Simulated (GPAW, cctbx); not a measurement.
# NaScBr3: deformation density and structure factors from DFT

Aim: compute the bonding part of the density of NaScBr3, find which reflections carry it, and see how it biases an ordinary refinement.

The start was made by putting kin elements into a known structure type; the compound need not exist, or be stable, in this form. All numbers below are calculated.

## Step 1: Relax the structure

The density hangs on the geometry, so cell and atoms are relaxed first, with the symmetry held. The cutoff is set higher than for the density because stress converges slowly with plane waves.

Settings: GPAW 26.7.0, PBE, 570 eV, 3×3×3 k-points, Fermi–Dirac width 0.05 eV, BFGS to 0.03 eV/Å.

```text
cell
1.0
     5.331000000    0.000000000    0.000000000
     0.000000000    5.331000000    0.000000000
     0.000000000    0.000000000    5.331000000
Br Sc Na
3 1 1
Direct
0.500000000 0.500000000 0.000000000
0.500000000 0.000000000 0.500000000
0.000000000 0.500000000 0.500000000
0.500000000 0.500000000 0.500000000
0.000000000 0.000000000 0.000000000
```

```console
$ OMP_NUM_THREADS=1 mpirun -n 4 gpaw python run.py > gpaw.log
```

```text
BFGS:    0      -17.672223        0.149657
BFGS:    1      -17.673179        0.142130
BFGS:    2      -17.682458        0.005625
cell  5.3765 5.3765 5.3765  90.00 90.00 90.00
volume 155.418 A^3, largest force 0.000 eV/A, largest stress 0.03 GPa
```

After 2 steps the volume has changed by +2.6 % and the energy by -0.010 eV; the largest stress left is 0.03 GPa. It took 43 s on 4 cores of Arm Neoverse N1 (shared host), peak memory 0.91 GiB.

Relaxed structure: Pm-3m (no. 221), a = 5.3765 Å, b = 5.3765 Å, c = 5.3765 Å, α = 90.00°, β = 90.00°, γ = 90.00°.

```csv
atom,mult.,x,y,z
Br1,3,1/2,1/2,0
Sc1,1,1/2,1/2,1/2
Na1,1,0,0,0
```

## Step 2: Density and charge transfer

X-rays see the whole electron density, so the PAW density is rebuilt with its core regions. Subtracting spherical free atoms from the same code cancels the cores and leaves the deformation density Δρ, the part due to bonding.

Settings: PBE, 450 eV, 4×4×4 k-points, Fermi–Dirac width 0.05 eV; primitive cell of 5 atoms.

```console
$ OMP_NUM_THREADS=1 mpirun -n 4 gpaw python run.py > gpaw.log
```

```text
|iter:   1|       0s |  -17.798733 | +0.18 |       |
|iter:   2|       2s |  -17.788315 | -1.15 | -1.37 |
|iter:   3|       3s |  -17.594447 | -1.83 | -1.41 |
...
|iter:   9|       9s |  -17.562118c| -5.77 | -3.84 |
|iter:  10|      11s |  -17.562118c| -7.12 | -4.69c|
|iter:  11|      11s |  -17.562118c| -8.06c| -5.18c|
```

```text
grid (54, 54, 54)  electrons 137.000  moved by bonding 0.761 e
deformation density beyond 0.5 A of the nuclei: max 0.105, min -0.081 e/A^3
atom        x       y       z   Voronoi charge  moment
Br1    0.5000  0.5000  0.0000     -0.167       0.00
Br2    0.5000  0.0000  0.5000     -0.167       0.00
Br3    0.0000  0.5000  0.5000     -0.167       0.00
Sc4    0.5000  0.5000  0.5000      0.103       0.00
Na5    0.0000  0.0000  0.0000      0.397       0.00
mean inner potential of superposed free atoms 10.719 V
total magnetic moment 0.000 muB
```

Deformation density in a plane through the shortest contact of the Br atom at the origin, in 0.01 e/Å³ (clipped at ±99); x from -1.6 to 4.3 Å, y from 2.4 down to -2.4 Å:

```text
  2   0   0   0   0   0   0   0   1   1  -2   .  -1   2   1   0
  1   0   0   0   0   0   0   0   1   2   2   1   2   2   1   0
  0   0   0   0   0   0   0   0   0   2   4   5   4   1   0   0
 -1   0   1   1   1   1   1   0  -1   0   1   1   1  -1  -1   0
 -1   1   2   2   2   2   2   1  -1  -2  -1  -2  -1  -2  -1   1
  0   3   4  -1   .  -1   3   4   0   0   5   .   6  -1   1   4
  0   5   4   .   .   .   2   5   1  -2   .   .   .  -2   2   5
  0   3   4  -1   .  -1   3   4   0   0   5   .   6  -1   1   4
 -1   1   2   2   2   2   2   1  -1  -2  -1  -2  -1  -2  -1   1
 -1   0   1   1   1   1   1   0  -1   0   1   1   1  -1  -1   0
  0   0   0   0   0   0   0   0   0   2   4   5   4   1   0   0
  1   0   0   0   0   0   0   0   1   2   2   1   2   2   1   0
  2   0   0   0   0   0   0   0   1   1  -2   .  -1   2   1   0
```

Atoms in or within 0.15 Å of the plane: Br (0.0, 0.0), Sc (2.7, 0.0) Å. Dots mark points within about 0.45 Å of a nucleus; large values next to them are atomic features.

Br gains most (-0.17 e) and Na loses most (+0.40 e), as electronegativity suggests. Such charges fall far short of formal ones, since overlapping free atoms already put density on their neighbours. Along the shortest contact from the Br atom at the map's origin, Br–Sc at 2.69 Å, Δρ is +0.03 e/Å³ at the midpoint and highest, +0.06, 0.99 Å from Br (points within 0.5 Å of a nucleus left out): little piles up between the atoms. Point values carry grid noise of about 0.01 e/Å³. The run needed 11 iterations, 19 s.

## Step 3: Structure factors

The Fourier components of Δρ, added to those of the free atoms, give the static X-ray structure factors; the Mott–Bethe relation turns them into the Fourier components V of the potential that fast electrons feel.

```text
static structure factors of the conventional cell: F in electrons, V (Mott-Bethe) in volts
   h  k  l      d  |F| table  |F| free   |F| DFT   change   |V| free  |V| DFT  change %
   0  1  0  5.3765    41.500    41.529    41.880    0.351     2.959    2.660    -10.1
   0  1  1  3.8018     4.459     4.451     4.635    0.183     0.619    0.697     12.6
   1  1  1  3.1041    81.245    81.297    81.504    0.207     3.894    3.835     -1.5
   0  2  0  2.6882   109.216   109.219   109.394    0.176     5.921    5.884     -0.6
   0  2  1  2.4044    34.067    34.090    34.112    0.022     1.860    1.856     -0.2
   1  2  1  2.1949     4.257     4.337     4.303   -0.034     0.190    0.185     -2.5
   0  2  2  1.9009    96.307    96.255    96.169   -0.086     4.342    4.351      0.2
   1  2  2  1.7922    30.353    30.378    30.280   -0.098     1.385    1.394      0.7
   0  3  0  1.7922    30.353    30.378    30.439    0.062     1.385    1.379     -0.4
   0  3  1  1.7002     4.521     4.549     4.423   -0.126     0.132    0.121     -8.2
   1  3  1  1.6211    65.298    65.210    65.092   -0.118     2.309    2.318      0.4
   2  2  2  1.5521    87.875    87.783    87.682   -0.101     3.497    3.504      0.2
   0  3  2  1.4912    27.949    27.964    27.953   -0.011     1.117    1.118      0.1
   1  3  2  1.4369     4.879     4.869     4.846   -0.024     0.114    0.112     -1.3
```

The largest X-ray change is +0.35 e on 010, 0.8 % of |F|. For electrons V goes as (Z − F)/g², so a change of F counts against Z − F, which is small at low angle and wherever the atoms' terms cancel: |V| of 011 moves by +12.6 % (0.62 to 0.70 V) against +4.1 % in |F|. The last three rows change by 0.10 e or less, against 0.35 e at the top: the effect is concentrated at low angle. The tabulated Hartree–Fock atoms differ from the free DFT atoms by up to 0.09 e, so the choice of reference atom matters too.

## Step 4: The functional ladder

The same geometry is run with other functionals, to see whether the bonding signal is larger than the spread between approximations. Free atoms are LDA for LDA and PBE otherwise; meta-GGAs and hybrids keep PBE cores. Any other changed setting is in the row's label.

```csv
run,ΔF 010 (e),ΔF 111 (e),ΔF 011 (e),q(Br) (e),moved (e),time
PBE,+0.351,+0.207,+0.183,-0.167,0.761,19 s
LDA,+0.318,+0.165,+0.176,-0.156,0.682,34 s
SCAN,+0.355,+0.284,+0.231,-0.196,0.881,3.2 min
```

At the base's settings ΔF(010) spans +0.318 to +0.355 e, a spread of 11 % of the PBE value; over the three listed reflections the spread is at most 57 %, so the sign holds and the size hangs on the functional. Times are from shared hosts.

## Step 5: What a spherical-atom refinement makes of it

Routine crystallography fits spherical atoms. To see the bias, intensities are simulated from tabulated atoms plus the DFT change ΔF, so that bonding alone can misfit (10130 reflections of the full sphere, merged to the counts below, to 0.4 Å, 1.5 % proportional noise plus counting noise, assumed isotropic U as listed, Δρ smeared by the mean U) and refined with cctbx over different ranges.

```csv
range,data,R1,GooF,U Br1 (true 0.0039),U Sc1 (true 0.0046),U Na1 (true 0.0056),largest shift (Å),"Δρ max, min (e/Å³)"
all data,307,0.0030,1.07,0.0039,0.0046,0.0056,0.0000,"0.22, -0.21"
"low resolution, d > 0.84",45,0.0026,1.40,0.0039,0.0047,0.0056,0.0000,"0.04, -0.07"
"high order, d < 0.75",245,0.0035,1.00,0.0039,0.0046,0.0056,0.0000,"0.18, -0.20"
"occupancies free, d > 0.7",72,0.0024,1.25,0.0039,0.0048,0.0055,0.0000,"0.07, -0.11"
```

With all data GooF is 1.07, diluted by the many high-angle data; the misfit shows at low resolution; the top residual peak lies 0.00 Å from Sc and 2.69 Å from Br, on the atom. No U is off by more than 3 s.u. at low resolution. Symmetry fixes every coordinate, so the shifts are zero by construction. With Br1 held at 1 and the scale free, the other occupancies refine to Sc1 1.003(0.002) and Na1 0.998(0.004), within three s.u. of full.

## Step 6: Answer

Bonding moves 0.76 e in the primitive cell of NaScBr3 and changes the structure factors of the conventional cell in the table above by at most 0.35 e (010, 0.8 %), and among reflections above 2 % of the strongest by up to 4.1 % (011). The shortest bond, Br–Sc, has Δρ = +0.03 e/Å³ at its midpoint. At the base's settings ΔF(010) spans +0.318 to +0.355 e, a spread of 11 % of the PBE value; over the three listed reflections the spread is at most 57 %, so the sign holds and the size hangs on the functional. With all data GooF is 1.07, diluted by the many high-angle data. Limits: static density, frozen cores, no spin–orbit coupling.

[Outputs are excerpts: Python notices, other lines and further rows are left out; steps that failed or that the build refused (PBEsol, TPSS) are not shown.]

[Logs are printed without paths, hosts, clocks, repeated set-up lines and the standing remarks that a program may print on its own settings, such as how far it seeks lower states.]
